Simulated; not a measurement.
# What Te2Pb (model cell, started as rutile) distorts into

Aim: this structure of Te2Pb (model cell, started as rutile) is to be tested for unstable modes, and one is followed downhill.

Method: DFT PBEsol, scalar-relativistic, plane waves, PAW.

The structure was built from a prototype and need not be the compound's stable phase.

### Step 1. Set-up

The structure is tetragonal, space group P4_2/mnm (No. 136). Conventional cell: a = 6.284 Å, b = 6.284 Å, c = 5.731 Å, α = 90.00°, β = 90.00°, γ = 90.00°. Nearest to Pb lie 6 Te at 3.01 to 3.20 Å. Te has 1 Te at 2.86 Å and 3 Pb at 3.01 to 3.20 Å nearest. Farther neighbours and most contacts between anions are not listed.

### Step 2. Linear response at the zone centre

The cell comes from relaxations at this level that are not shown. The zone centre is the only wavevector solved here; it holds the modes that light can see, as far as symmetry allows. No field response is asked, since the mesh shows no gap.

File input.yaml:

```yaml
crystal:
  lattice:
    - [6.2837440113, 0.0, 0.0]
    - [0.0, 6.2837440113, 0.0]
    - [0.0, 0.0, 5.7309201388]
  atoms:
    - { symbol: Pb, position: [0.0, 0.0, 0.0] }
    - { symbol: Pb, position: [0.5, 0.5, 0.5] }
    - { symbol: Te, position: [0.3391187516, 0.3391187516, 0.0] }
    - { symbol: Te, position: [0.6608812484, 0.6608812484, 0.0] }
    - { symbol: Te, position: [0.8391187516, 0.1608812484, 0.5] }
    - { symbol: Te, position: [0.1608812484, 0.8391187516, 0.5] }
kpoints:
  mp_grid: { grid: [6, 6, 8] }
hamiltonian:
  xc: pbesol
scf:
  occupations: { method: methfessel_paxton, width: 0.2 }
output:
  eigenvalues: true
phonons:
  method: dfpt
```

Launch:

```console
$ dft run input.yaml --threads 8 --pin off --max-ram 14336MiB --backend cpu --events-out ev --progress --plain --runs-dir out
```

Numbers of over 12 decimals in the logs are rounded to 6 here.

Log:

```text
zone centre: on kpoints.mp_grid the ground state, and the responses unless they are solved on pairs of k-points, stand on 100 of the mesh's 288 k-points, reduced under 2 symmetry operations, with k and −k counted as one. Each operation leaves every solved displacement unchanged or reverses it
Engine: dft, aarch64-unknown-linux-gnu
Pseudopotentials: kind: paw
Pseudopotential: Pb, paw, valence charge 14, recommended cutoff 420 eV (normal), Pb.paw
Pseudopotential: Te, paw, valence charge 16, recommended cutoff 420 eV (normal), Te.paw
Functional definition: PBEsol
  exchange = pbesol_x
  correlation = pbesol_c
Crystal: 6 atoms, lattice volume = 226.288 Å³
Basis set: ecut = 420 eV, 4431 PW (Γ), exchange–correlation on 96×96×80 points (8 copies of the dense FFT grid, shifted against one another)
Bands: 56, of which v1, the nominal top of the filled ones, is band 46 counted from 1 (45 counted from 0)
Symmetry: 16 space group operations
k-points: 100 of 288 (irreducible under 2 space group operations, time reversal used)
Non-local potential: Pb, projectors of the file, l = 0: 2, l = 1: 2, l = 2: 2, l = 3: 2
Non-local potential: Te, projectors of the file, l = 0: 2, l = 1: 2, l = 2: 2, l = 3: 2
PAW form: soft (Blöchl's): semilocal exchange-correlation on the pseudo side does not see the compensation charge
PAW frozen core: Pb, regenerated for the run's functional, and the local potential with it (the file was generated under x = pbe(κ = 0.804, μ = 0.219515), c = pbe(β = 0.066725))
PAW frozen core: Te, regenerated for the run's functional, and the local potential with it (the file was generated under x = pbe(κ = 0.804, μ = 0.219515), c = pbe(β = 0.066725))
PAW one-centre angular grid: Pb, 590 points (default); XC on 64 Gauss nodes
PAW one-centre angular grid: Te, 590 points (default); XC on 64 Gauss nodes
Initial density: superposition of atomic densities (neutral atoms: chi_scale 0, normalization atom), corrected by the library's trained network
Initial wavefunctions: pseudopotential atomic-orbital guess
Functional: x = pbesol(κ = 0.804, μ = 0.123457), c = pbesol(β = 0.046)
SCF iter   1: F=—  HF=-51114.925583 eV  |F-HF|=—  |Δ(HF+E_count)|=         —  Δρ=2.47e-3  dr2=2.61e-2  ethr=1.77e-3  ⟨swp⟩=7.7  Hψ=23162  notcnv=0
preconditioner: auto → LDOS  [metal: Δε(μ)=0.022 eV  Ē_g=12.902 eV  σ=0.200 eV  W_gap=0.09  n_scr=48 (ndim 8)  ℏωp=17.8 eV  f_vac=0.043  D(μ)=7.25/eV (n_scr^D=48)  β→1.0]
SCF iter   2: F=—  HF=-51114.919351 eV  |F-HF|=—  |Δ(HF+E_count)|=   6.23e-3  S|Δr|=    0.00e0  Δρ=1.71e-3  dr2=9.45e-3  ethr=2.84e-5  ⟨swp⟩=2.0  Hψ=11152  notcnv=0
SCF iter   3: F=—  HF=-51114.916894 eV  |F-HF|=—  |Δ(HF+E_count)|=   2.46e-3  S|Δr|=    0.00e0  Δρ=6.23e-4  dr2=1.35e-3  ethr=1.03e-5  ⟨swp⟩=2.0  Hψ=9888  notcnv=0
SCF iter   4: F=—  HF=-51114.916552 eV  |F-HF|=—  |Δ(HF+E_count)|=   3.42e-4  S|Δr|=    0.00e0  Δρ=1.52e-4  dr2=1.07e-4  ethr=1.47e-6  ⟨swp⟩=2.0  Hψ=9888  notcnv=0
SCF iter   5: F=—  HF=-51114.916531 eV  |F-HF|=—  |Δ(HF+E_count)|=   2.15e-5  S|Δr|=    0.00e0  Δρ=4.57e-5  dr2=7.80e-6  ethr=1.17e-7  ⟨swp⟩=2.0  Hψ=6884  notcnv=0
SCF iter   6: F=—  HF=-51114.916494 eV  |F-HF|=—  |Δ(HF+E_count)|=   3.69e-5  S|Δr|=    0.00e0  Δρ=1.35e-5  dr2=5.04e-7  ethr=8.48e-9  ⟨swp⟩=3.0  Hψ=10377  notcnv=0
SCF iter   7: F=—  HF=-51114.916494 eV  |F-HF|=—  |Δ(HF+E_count)|=   1.08e-7  S|Δr|=    0.00e0  Δρ=3.20e-6  dr2=3.42e-8  ethr=5.48e-10  ⟨swp⟩=2.0  Hψ=9888  notcnv=0
SCF iter   8: F=—  HF=-51114.916494 eV  |F-HF|=—  |Δ(HF+E_count)|=   1.65e-8  S|Δr|=    0.00e0  Δρ=6.89e-7  dr2=1.48e-9  ethr=3.71e-11  ⟨swp⟩=2.0  Hψ=6847  notcnv=0
SCF iter   9: F=—  HF=-51114.916494 eV  |F-HF|=—  |Δ(HF+E_count)|=  2.18e-11  S|Δr|=    0.00e0  Δρ=2.99e-7  dr2=2.09e-10  ethr=1.61e-12  ⟨swp⟩=2.0  Hψ=7944  notcnv=0
SCF iter  10: F=-51114.916494 eV  HF=-51114.916494 eV  |F-HF|=1.46e-11  |Δ(HF+E_count)|=  3.64e-11  S|Δr|=    0.00e0  Δρ=4.87e-8  dr2=3.73e-12  ethr=1.00e-12  ⟨swp⟩=11.1  Hψ=35201  notcnv=0
SCF 1 converged in 10 iterations: F = -51114.916494 eV  dr2 = 3.73e-12
  greatest PAW one-centre occupation: 0.998 electrons in one spin orbital (limit 2), on the Te atom at site 5 (counted from 0), in its partial waves of l = 2
DFPT response loops at Γ: preconditioner auto → Kerker (q_TF=auto, 2.348 Å⁻¹) (partly filled bands, converged f_vac=0.029); β = 1.00, the filter's whole step (`scf.mixing.beta` (0.50) is not read by the response loops under this deck's `scf.mixing.preconditioner`; to damp them name `kerker` or `kerker_dos`, under which they read `scf.mixing.beta`, and type it under 1.00, their step now; both keys bind the ground state too); Broyden in place of MSR1
SCF converged after 10 iterations
Stability not checked: this state was not tested for a lower state beside it, because cold or Methfessel-Paxton smearing, or corrected tetrahedra, fill the levels in a way that the test cannot read (fill_not_monotonic; see scf.lower_state_search)
Free energy (F): -51114.916494 eV
Harris-Foulkes:  -51114.916494 eV  (|F-HF|=1.46e-11)
Internal energy: -51114.908362 eV  (E = F + TS)
E sigma→0 (E₀):  -51114.914461 eV
Entropy (-TS):   -0.008132 eV (-1.355 meV/atom)
Fermi energy:    6.831732 eV
--- Per-component energies (eV) ---
  E_band       = -1314.585157
  E_kinetic    = 1298.933475
  E_local      = -8381.487529  (includes V_loc(G=0)·N_el)
  E_nonlocal   = -526.948199
  E_hartree    = 4582.394310
  E_xc         = -929.604153
  E_vxc        = -679.451704  (∫ρ·V_xc dr)
  E_paw        = -38849.450146  (= ΣΔE_a)
  E_vpaw       = -2190.419104  (= ΣTr[D̂ρ^β])
  E_aug_tail   = -0.000602  (compensation charges beyond the density's cutoff)
  E_ewald      = -8310.369012
  E_core_change = 1.623494  (= ΣΔE_core)
  E_smearing   = -0.008132  (= −TS)
  E_closure    = 0.000000  (closes the sum)
  Σ components = -51114.916494   (vs F -51114.916494, Δ=0.00e0)
--- Band table (eV; the first three rows and the last of 100) ---
  k-point 0: bands = [... 42 lower, 5.0031, 6.1586, 6.1586, 6.5588, 6.5588, 6.9719, 7.9987, 7.9987, ... 6 higher]
  k-point 1: bands = [... 42 lower, 5.0553, 5.7123, 5.7123, 6.6771, 6.6771, 6.8537, 8.3549, 8.3549, ... 6 higher]
  k-point 2: bands = [... 42 lower, 5.2216, 5.2216, 5.5108, 6.4731, 6.4731, 6.5518, 9.0900, 9.2061, ... 6 higher]
  k-point 99: bands = [... 42 lower, 6.3343, 6.3343, 6.4303, 6.4303, 7.0256, 7.0256, 9.2349, 9.2349, ... 6 higher]
--- Phonons (Γ-DFPT): 4 representative perturbations + reference, on 100 of 288 k-points (Σ response iterations 12) ---
  k mesh reduced under 2 symmetry operations, with k and −k counted as one. Each operation leaves every solved displacement unchanged or reverses it
  ASR residual: 1.634e-4 → 0.000e0 eV/Å²; symmetrization residual: 4.799e-5 eV/Å²
  ASR residual per site (eV/Å²): 9.69e-5 9.69e-5 1.63e-4 1.63e-4 1.63e-4 1.63e-4
  Γ frequencies (cm⁻¹): -62.45 -57.05 -31.48 -31.48 -26.29 0.00 0.00 0.00 44.61 44.61 45.21 70.77 70.77 75.75 114.88 114.88 137.73 148.52
  non-analytic LO–TO correction: not included (Born effective charges unavailable; polar crystals: no LO–TO splitting at Γ)
```

Elapsed: 1.8 min, on 8 threads of Arm Neoverse V2, shared host; peak memory 4.2 GiB.

Reading the cycles: dr2 is the Hartree energy of the density residual (eV), the measure of convergence; HF is the Harris–Foulkes estimate of the energy, which meets the free energy F at convergence.

This step gave:

```
volume per atom                                         : 37.71 Å³
gap on the k-mesh                                       : 0 eV
sum-rule residual before enforcement                    : 1.63e-4 eV/Å²
point group                                             : 4/mmm
highest optical mode at the zone centre (no LO-TO term) : 148.5 cm⁻¹
lowest optical zone-centre mode                         : -62.45 cm⁻¹
```

Patterns of degenerate modes are one choice out of their space. Modes at Γ, with each element's share of the kinetic energy (negative means imaginary):

| mode | frequency (cm⁻¹) | symmetry | Pb % | Te % |
| --- | --- | --- | --- | --- |
| 1 | -62.5 | A2g | 0 | 100 |
| 2 | -57.0 | B1g | 0 | 100 |
| 3 | -31.5 | Eu | 29 | 71 |
| 4 | -31.5 | Eu | 29 | 71 |
| 5 | -26.3 | B1u | 78 | 22 |
| 6 | 0.0 | acoustic | 45 | 55 |
| 7 | 0.0 | acoustic | 45 | 55 |
| 8 | 0.0 | acoustic | 45 | 55 |
| 9 | 44.6 | Eu | 79 | 21 |
| 10 | 44.6 | Eu | 79 | 21 |
| 11 | 45.2 | A2u | 55 | 45 |
| 12 | 70.8 | Eg | 0 | 100 |
| 13 | 70.8 | Eg | 0 | 100 |
| 14 | 75.8 | B1u | 22 | 78 |
| 15 | 114.9 | Eu | 48 | 52 |
| 16 | 114.9 | Eu | 48 | 52 |
| 17 | 137.7 | B2g | 0 | 100 |
| 18 | 148.5 | A1g | 0 | 100 |

Displacements in mode 1 (-62.5 cm⁻¹), the largest set to 1:
```
Pb1  0.00  0.00  0.00
Pb2  0.00  0.00  0.00
Te3 -1.00  1.00  0.00
Te4  1.00 -1.00  0.00
Te5  1.00  1.00  0.00
Te6 -1.00 -1.00  0.00
```

Displacements in mode 16 (114.9 cm⁻¹), the largest set to 1:
```
Pb1  0.25  0.09  0.00
Pb2  1.00 -0.97  0.00
Te3 -0.09 -0.22  0.00
Te4 -0.09 -0.22  0.00
Te5 -0.92  0.94  0.00
Te6 -0.92  0.94  0.00
```

Before it was imposed, the acoustic sum rule was missed by 1.6e-4 eV/Å². Small misses are needed for a sound result but don't prove that mesh and cutoff are converged. The lowest optical mode is imaginary, 62.5i cm⁻¹, so the energy falls along it.

### Step 3. The mode frozen in, largest atomic shift 0 Å

The mode followed lies at Γ with frequency 57.0i cm⁻¹, one of the unstable modes though not the softest. At small amplitude the distorted cell has space group no. 58 by a symmetry search on the positions. The undistorted cell that holds it gives the zero of energy on the same k mesh.

Changes to input.yaml since step 2:

```diff
@@ -19,4 +19,4 @@
 output:
+  forces: true
+  stress: true
   eigenvalues: true
-phonons:
-  method: dfpt
```

Log:

```text
[...]
Crystal: 6 atoms, lattice volume = 226.288 Å³
Basis set: ecut = 420 eV, 4431 PW (Γ), exchange–correlation on 90×90×80 points (8 copies of the dense FFT grid, shifted against one another)
Bands: 56, of which v1, the nominal top of the filled ones, is band 46 counted from 1 (45 counted from 0)
Symmetry: 16 space group operations
[...]
k-points: 50 of 288
[...]
k-point 0: bands = [... 42 lower, 5.0031, 6.1586, 6.1586, 6.5588, 6.5588, 6.9720, 7.9988, 7.9988, ... 6 higher]
  k-point 1: bands = [... 42 lower, 5.0553, 5.7124, 5.7124, 6.6771, 6.6771, 6.8537, 8.3550, 8.3550, ... 6 higher]
  k-point 2: bands = [... 42 lower, 5.2217, 5.2217, 5.5108, 6.4731, 6.4731, 6.5518, 9.0900, 9.2061, ... 6 higher]
  k-point 49: bands = [... 42 lower, 6.3343, 6.3343, 6.4303, 6.4303, 7.0256, 7.0256, 9.2349, 9.2349, ... 6 higher]
[key lines of the parts left out:]
SCF converged after 7 iterations
Free energy (F): -51114.916494 eV
Fermi energy:    6.831760 eV
P = ⅓ Tr σ = 0.0025 GPa (0.025 kbar)
```

It took 4.8 s on 8 threads; peak memory 1.1 GiB.

Numbers from this step:

- pressure: 0.002470 GPa
- energy from the undistorted cell: 0 meV/atom

The run ends at a pressure of 0.00 GPa, with forces up to 4.7e-4 eV/Å.

### Step 4. The mode frozen in, largest atomic shift 0.6 Å

The atoms are moved along the unstable eigenvector, the largest shift by 0.6 Å, with the cell fixed.

input.yaml, the sections that differ from step 3:

```yaml
crystal:
  lattice:
    - [6.2837440113, 0.0, 0.0]
    - [0.0, 6.2837440113, 0.0]
    - [0.0, 0.0, 5.7309201388]
  atoms:
    - { symbol: Pb, position: [0.0, 0.0, 0.0] }
    - { symbol: Pb, position: [0.5, 0.5, 0.5] }
    - { symbol: Te, position: [0.4066364716, 0.2716010316, 0.0] }
    - { symbol: Te, position: [0.5933635284, 0.7283989684, 0.0] }
    - { symbol: Te, position: [0.9066364716, 0.2283989684, 0.5] }
    - { symbol: Te, position: [0.0933635284, 0.7716010316, 0.5] }
# kpoints, hamiltonian, scf, output: as in step 3
```

Log:

```text
[...]
Crystal: 6 atoms, lattice volume = 226.288 Å³
Basis set: ecut = 420 eV, 4431 PW (Γ), exchange–correlation on 90×90×80 points (8 copies of the dense FFT grid, shifted against one another)
Bands: 56, of which v1, the nominal top of the filled ones, is band 46 counted from 1 (45 counted from 0)
Symmetry: 8 space group operations
[...]
k-points: 80 of 288
[...]
k-point 0: bands = [... 42 lower, 5.6165, 5.8688, 6.6099, 6.7157, 6.9930, 7.5118, 8.3251, 8.3910, ... 6 higher]
  k-point 1: bands = [... 42 lower, 5.6092, 5.6771, 6.4447, 6.6267, 6.8956, 7.7899, 8.4056, 8.8143, ... 6 higher]
  k-point 2: bands = [... 42 lower, 5.7933, 5.8625, 5.9676, 6.6463, 6.7269, 7.8164, 8.9458, 9.0557, ... 6 higher]
  k-point 79: bands = [... 42 lower, 6.2780, 6.2780, 6.6643, 6.6643, 7.1365, 7.1365, 9.5840, 9.5840, ... 6 higher]
[key lines of the parts left out:]
SCF converged after 6 iterations
Free energy (F): -51115.570581 eV
Fermi energy:    6.879688 eV
P = ⅓ Tr σ = -1.7230 GPa (-17.230 kbar)
```

Elapsed: 7 s, on 8 threads; peak memory 1.3 GiB.

This step gave:

* pressure: -1.723 GPa
* energy from the undistorted cell: -110.4 meV/atom

The energy, extrapolated to zero smearing, is -110.39 meV/atom against the undistorted cell.

The run ends at a pressure of -1.72 GPa, with forces up to 0.71 eV/Å.

### Step 5. Energy along the mode, all amplitudes (two of the runs are shown above)

An imaginary frequency means negative curvature, so the energy should fall and then rise again as anharmonic terms take over.

This step gave:

```
depth at the lowest point sampled  : 110.4 meV/atom
largest atomic shift at that point : 0.6 Å
```

Table of energy from the parent by largest atomic shift:

| largest atomic shift (Å) | energy from the parent (meV/atom) |
| --- | --- |
| 0.000 | 0 |
| 0.040 | -0.82 |
| 0.080 | -3.26 |
| 0.140 | -9.89 |
| 0.220 | -23.2 |
| 0.320 | -43.3 |
| 0.450 | -71.7 |
| 0.600 | -110 |

Displacement at unit largest shift by atom:

| atom | x (Å) | y (Å) | z (Å) | size |
| --- | --- | --- | --- | --- |
| Pb1 | 0.000 | 0.000 | 0.000 | 0.000 |
| Pb2 | 0.000 | 0.000 | 0.000 | 0.000 |
| Te3 | 0.707 | -0.707 | 0.000 | 1.000 |
| Te4 | -0.707 | 0.707 | 0.000 | 1.000 |
| Te5 | 0.707 | 0.707 | 0.000 | 1.000 |
| Te6 | -0.707 | -0.707 | 0.000 | 1.000 |

The lowest of the steps tried is the last one, at 0.6 Å, 110 meV/atom below the parent; the bottom of the well need not coincide with a step.

[end of part 1 of 2]

[Logs are printed without paths, hosts, clocks, repeated set-up lines and the standing remarks that a program may print on its own settings, such as how far it seeks lower states.]

[Hosts, paths, dates, database ids (printed as entryN), source tags and the programs' standing remarks are cut or masked in the printed files.]
